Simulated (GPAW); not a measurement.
# Screening of a field by YCl3 monolayer, part 2 of 2

Wanted: the out-of-plane polarisability of YCl3 monolayer.

GPAW 26.7.0; GPAW, PAW setups; layer in a repeated cell with vacuum, relaxation of atoms and in-plane cell (the session's first sound run).

So far. Step 8 (In a field): The dipole is now 0.0882 e Å, against 6.4e-5 in the run without a field. Step 9 (Field on): The dipole is now 0.176 e Å, against 6.4e-5 in the run without a field.

## 10. In a field

Contents of run.py:

```python
import json
import numpy as np
from ase import Atoms
from gpaw import GPAW, PW
from gpaw.external import ConstantElectricField

slab = Atoms(
    ['Cl', 'Cl', 'Cl', 'Y', 'Y', 'Cl', 'Cl', 'Cl'],
    positions=[
        [4.34880, 0.00000, 7.00000],
        [-2.17440, 3.76617, 7.00000],
        [1.30472, 2.25985, 7.00000],
        [-0.00000, 4.01735, 8.49705],
        [3.47912, 2.00867, 8.49705],
        [2.60944, -0.00000, 9.99410],
        [-1.30472, 2.25985, 9.99410],
        [2.17440, 3.76617, 9.99410]],
    cell=[[6.95825, 0.0, 0.0], [-3.47912, 6.02602, 0.0], [0.0, 0.0, 16.9941]],
    pbc=[True, True, False])

slab.calc = GPAW(mode=PW(400), xc='PBE', kpts={'size': (6, 6, 1), 'gamma': True},
                 occupations={'name': 'fermi-dirac', 'width': 0.05}, nbands='160%',
                 convergence={'density': 1e-05}, maxiter=200,
                 poissonsolver={'dipolelayer': 'xy'},
                 external=ConstantElectricField(0.3, [0, 0, 1]),
                 symmetry={'tolerance': 1e-3}, txt='slab.txt')
result = {}
energy = slab.get_potential_energy()
fermi = slab.calc.get_fermi_level()
v = slab.calc.get_electrostatic_potential().mean((0, 1)) - fermi
n = slab.calc.get_pseudo_density().mean((0, 1))
L = slab.cell[2, 2]
z = np.arange(len(v)) * L / len(v)
low, high = slab.positions[:, 2].min(), slab.positions[:, 2].max()
below, above = np.interp([low - 4.8, high + 4.8], z, v)
slopes = [np.interp(x, z, np.gradient(v, z)) for x in (low - 4.8, high + 4.8)]
eps = np.array([[slab.calc.get_eigenvalues(k, s) for k in range(len(slab.calc.get_ibz_k_points()))]
                for s in range(slab.calc.get_number_of_spins())]) - fermi
top, bottom = eps[eps < 0].max(), eps[eps > 0].min()
dipole = slab.get_dipole_moment()[2]
print(f'energy {energy:.4f} eV, Fermi level {fermi:.4f} eV, dipole {dipole:.5f} e A')
print(f'potential 4.8 A off the faces, from the Fermi level: lower {below:.4f} eV, upper {above:.4f} eV')
print(f'slope of the potential there: lower {slopes[0]:.5f}, upper {slopes[1]:.5f} eV/A')
print(f'nearest levels on the mesh: {top:.4f} and {bottom:.4f} eV')
print('magnetic moment', round(slab.get_magnetic_moment(), 3))
result.update(energy=energy, fermi=fermi, dipole=dipole, below=below, above=above, slopes=slopes, edges=[top, bottom],
              z=z.tolist(), v=v.tolist(), n=n.tolist(), positions=slab.positions.tolist(),
              forces=slab.get_forces(apply_constraint=False).tolist(), moments=slab.get_magnetic_moments().tolist())
json.dump(result, open('result.json', 'w'))
```

Run with:

```sh
$ OMP_NUM_THREADS=1 OPENBLAS_NUM_THREADS=1 python run.py
```

The job ended after 5 min (1 thread of Arm Neoverse V1, shared host; peak memory 0.62 GiB).

Electrostatic potential energy of an electron (without an applied field's), less the Fermi level, planar mean against z:

```
z (Å)  electrostatic potential energy of an electron (without an applied field's), less the Fermi level, planar mean (eV)
  0.0                                                                                                                5.93
  0.5                                                                                                                6.51
  1.0                                                                                                                6.51
  1.5                                                                                                                6.51
  2.0                                                                                                                6.51
  2.5                                                                                                                6.51
  3.0                                                                                                                6.51
  3.5                                                                                                                6.51
  4.0                                                                                                                6.50
  4.5                                                                                                                6.50
  5.0                                                                                                                6.46
  5.5                                                                                                                6.28
  6.0                                                                                                                5.31
  6.5                                                                                                               0.434
  7.0                                                                                                               -9.56
  7.5                                                                                                               -2.59
  8.0                                                                                                               -3.14
  8.5                                                                                                               -7.43
  9.0                                                                                                               -3.28
  9.5                                                                                                               -3.09
 10.0                                                                                                               -10.2
 10.5                                                                                                              -0.339
 11.0                                                                                                                4.29
 11.5                                                                                                                5.18
 12.0                                                                                                                5.33
 12.5                                                                                                                5.36
 13.0                                                                                                                5.36
 13.5                                                                                                                5.36
 14.0                                                                                                                5.36
 14.5                                                                                                                5.36
 15.0                                                                                                                5.36
 15.5                                                                                                                5.36
 16.0                                                                                                                5.36
 16.5                                                                                                                5.36
```

The dipole is now 0.265 e Å, against 6.4e-5 in the run without a field.

## 11. The series

The members are put on one axis.

This step: induced dipole against applied field (GPAW 26.7.0).

Table of dipole along the normal by field:

| field (V/Å) | dipole along the normal (e·Å) |
| --- | --- |
| -0.200 | -0.176 |
| -0.100 | -0.0882 |
| -0.050 | -0.0441 |
| 0.000 | 6.4e-5 |
| 0.050 | 0.0441 |
| 0.100 | 0.0882 |
| 0.200 | 0.176 |
| 0.300 | 0.265 |

## 12. Outcome

```yaml
work_function_both_faces_fermi_level_placed_in_the_gap_by_the_smearing: 5.79 eV
ionisation_energy_from_the_upper_face_highest_filled_level_on_the_mesh: 8.39 eV
electron_affinity_from_the_upper_face_lowest_empty_kohn_sham_level_on_the_mesh: 3.25 eV
dipole_along_the_normal: 6.4e-5 e Å, near the numerical noise
induced_dipole_per_field: 0.882 e Å per V/Å
out_of_plane_polarisability_per_area_alpha_eps_0_a: 3.81 Å
```

**Reading.** The field induces 0.882 e Å per V/Å, a polarisable thickness α/(ε0 A) of 3.81 Å beside 2.99 Å between the outermost nuclei. A perfect conductor would give the distance between its two image planes; a dielectric of thickness t gives t(1 - 1/ε). The levels nearest the Fermi level on the mesh lie 5.14 eV apart, so the slab is gapped there: the smearing puts the Fermi level inside the gap, and from either face the ionisation energy is the work function plus 2.6 eV. Both are Kohn-Sham levels on the mesh, and semilocal gaps are too small, so the affinity tends to come out too large and the ionisation energy too small. The induced dipole is linear in the field over this range. The layer's cell and atoms come from the relaxation; spin-orbit coupling and temperature are left out.

[Logs are printed without paths, hosts, clocks, repeated set-up lines and the standing remarks that a program may print on its own settings, such as how far it seeks lower states.]

[Hosts, paths, dates, database ids (printed as entryN), source tags and the programs' standing remarks are cut or masked in the printed files.]
